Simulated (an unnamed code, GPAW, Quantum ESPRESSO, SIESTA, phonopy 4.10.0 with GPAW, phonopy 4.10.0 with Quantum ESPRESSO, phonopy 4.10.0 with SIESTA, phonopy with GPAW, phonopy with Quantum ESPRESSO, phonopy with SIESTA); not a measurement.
# CsSnH3 (Pm-3m): modes at Γ in several programs

Wanted: relaxed cell and Γ modes of CsSnH3 (Pm-3m), from more than one program.

Method: DFT LDA, plane waves, GBRV ultrasoft pseudopotentials (first level), in Quantum ESPRESSO 7.5.

The structure was built from a prototype and need not be the compound's stable phase.

### Step 1. Starting point

Symmetry: Pm-3m, No. 221, cubic system. The conventional cell has a = 4.802 Å, b = 4.802 Å, c = 4.802 Å, α = 90.00°, β = 90.00°, γ = 90.00°. Nearest to Cs lie 12 H at 3.40 Å. Sn has 6 H at 2.40 Å nearest. H has 2 Sn at 2.40 Å and 4 Cs at 3.40 Å and 8 H at 3.40 Å nearest. Farther neighbours are not listed.

Structure file:

```cif
data_structure
_symmetry_space_group_name_H-M 'Pm-3m'
_symmetry_Int_Tables_number 221
_cell_length_a 4.8020
_cell_length_b 4.8020
_cell_length_c 4.8020
_cell_angle_alpha 90.000
_cell_angle_beta 90.000
_cell_angle_gamma 90.000
_cell_volume 110.73
loop_
_atom_site_label
_atom_site_type_symbol
_atom_site_symmetry_multiplicity
_atom_site_Wyckoff_symbol
_atom_site_fract_x
_atom_site_fract_y
_atom_site_fract_z
_atom_site_occupancy
Cs1 Cs 1 a 0.00000 0.00000 0.00000 1
Sn1 Sn 1 b 0.50000 0.50000 0.50000 1
H1 H 3 c 0.50000 0.50000 0.00000 1
```

### Step 2. A probe with smearing

A cheap run with smearing and empty bands tells whether the crystal has a gap, which sets the smearing width and the k meshes later on.

This step: DFT LDA, scalar-relativistic, plane waves, PAW; PAW set soft_1 (unnamed code).

File input.yaml:

```yaml
crystal:
  lattice:
    - [4.802, 0.0, 0.0]
    - [0.0, 4.802, 0.0]
    - [0.0, 0.0, 4.802]
  atoms:
    - { symbol: Cs, position: [0.0, 0.0, 0.0] }
    - { symbol: Sn, position: [0.5, 0.5, 0.5] }
    - { symbol: H, position: [0.5, 0.5, 0.0] }
    - { symbol: H, position: [0.5, 0.0, 0.5] }
    - { symbol: H, position: [0.0, 0.5, 0.5] }
kpoints:
  mp_grid: { grid: [4, 4, 4] }
hamiltonian:
  xc: lda
  pseudopotentials: { kind: paw, paw: { folder: soft_1 }, xc_functional: pbe }
scf:
  occupations: { method: gaussian, width: 0.1 }
output:
  forces: true
  stress: true
  eigenvalues: true
```

Run with:

```sh
> dft run input.yaml --threads 2 --pin off --max-ram 5120MiB --backend cpu --events-out ev --progress --plain --runs-dir out
```

Then come: the level's own cell, Quantum ESPRESSO LDA; forces on displaced atoms, Quantum ESPRESSO LDA (own cell); force constants by phonopy, Quantum ESPRESSO LDA (own cell); relaxing the cell, GPAW LDA; forces on displaced atoms, GPAW LDA (own cell); force constants by phonopy, GPAW LDA (own cell); the two compared: Quantum ESPRESSO LDA GBRV ultrasoft 40 (own cell) and GPAW LDA 650 (own cell); forces on displaced atoms, SIESTA LDA DZP; force constants by phonopy, SIESTA LDA DZP; the two compared: Quantum ESPRESSO LDA GBRV ultrasoft 40 (own cell) and SIESTA LDA DZP; all levels side by side. Settings of the main run: X LDA, P GBRV ultrasoft, cutoff 40 Ry, smearing width 0.00735 Ry, 8×8×8 k-mesh, own relaxed cell on, 1×1×1 supercell, displacement 0.02 Å, n displaced cells 3.

Before running: what should come out for the highest and lowest optical mode, Quantum ESPRESSO LDA GBRV ultrasoft 40 (own cell); highest and lowest optical mode, GPAW LDA 650 (own cell); and highest optical zone-centre mode (first level)?

With Quantum ESPRESSO LDA the optical modes of CsSnH3 at the zone centre run from 1273i to 642 cm⁻¹, so the structure is a saddle point at this level. In the first level's cell, SIESTA LDA DZP misses Quantum ESPRESSO LDA GBRV ultrasoft 40 by 2.3 % of its largest frequency in size (root mean square). Each in its own relaxed cell, GPAW LDA 650 misses Quantum ESPRESSO LDA GBRV ultrasoft 40 by 0.37 % of its largest frequency in size (root mean square).

| Item | Value |
| --- | --- |
| highest and lowest optical mode, Quantum ESPRESSO LDA GBRV ultrasoft 40 (own cell) | 642 and -1273 cm⁻¹ |
| highest and lowest optical mode, GPAW LDA 650 (own cell) | 642 and -1282 cm⁻¹ |
| highest and lowest optical mode, SIESTA LDA DZP | 681 and -1308 cm⁻¹ |
| highest optical zone-centre mode (no LO-TO term) (first level) | 642.5 cm⁻¹ |

GPAW LDA 650 (own cell) and SIESTA LDA DZP stand 2.2 % apart by the same measure. Imaginary modes count as negative numbers here; near zero a small change of the force constants moves a frequency far, so these shares overstate differences in soft modes and another measure could rank the levels otherwise. Where modes are paired by rank, a crossing of modes can hide larger changes than these shares show. Every level has imaginary modes at the zone centre, so this structure is a saddle point. These are harmonic frequencies at zero temperature: anharmonic shifts and linewidths and thermal expansion are left out. Spin-orbit coupling is left out, which can matter for the heavy elements here. In a metal the frequencies hang on the k mesh and the smearing, most of all near Kohn anomalies. The unnamed code's run uses PAW files made for PBE under another functional. The structure is a hypothetical one, built on a prototype. The electrons are smeared by 0.1 eV in the forces, which acts like an electron temperature; in a metal or semimetal, modes can move by several per cent with it and with the k mesh.

Measured cost of this study's runs, whether or not they are used above (LDA, CsSnH3, 5 atoms), on shared hosts:

| program | run | k-mesh | cutoff | basis | supercell | hardware | wall time |
| --- | --- | --- | --- | --- | --- | --- | --- |
| unnamed code | SCF | 4×4×4 | 420 eV | – | – | 2 threads of Arm Neoverse N1 | 1.7 s |

[Host names and launcher messages were left out of these logs when they were recorded.]

[Logs are printed without paths, hosts, clocks, repeated set-up lines and the standing remarks that a program may print on its own settings, such as how far it seeks lower states.]

[Hosts, paths, dates, database ids (printed as entryN), source tags and the programs' standing remarks are cut or masked in the printed files.]
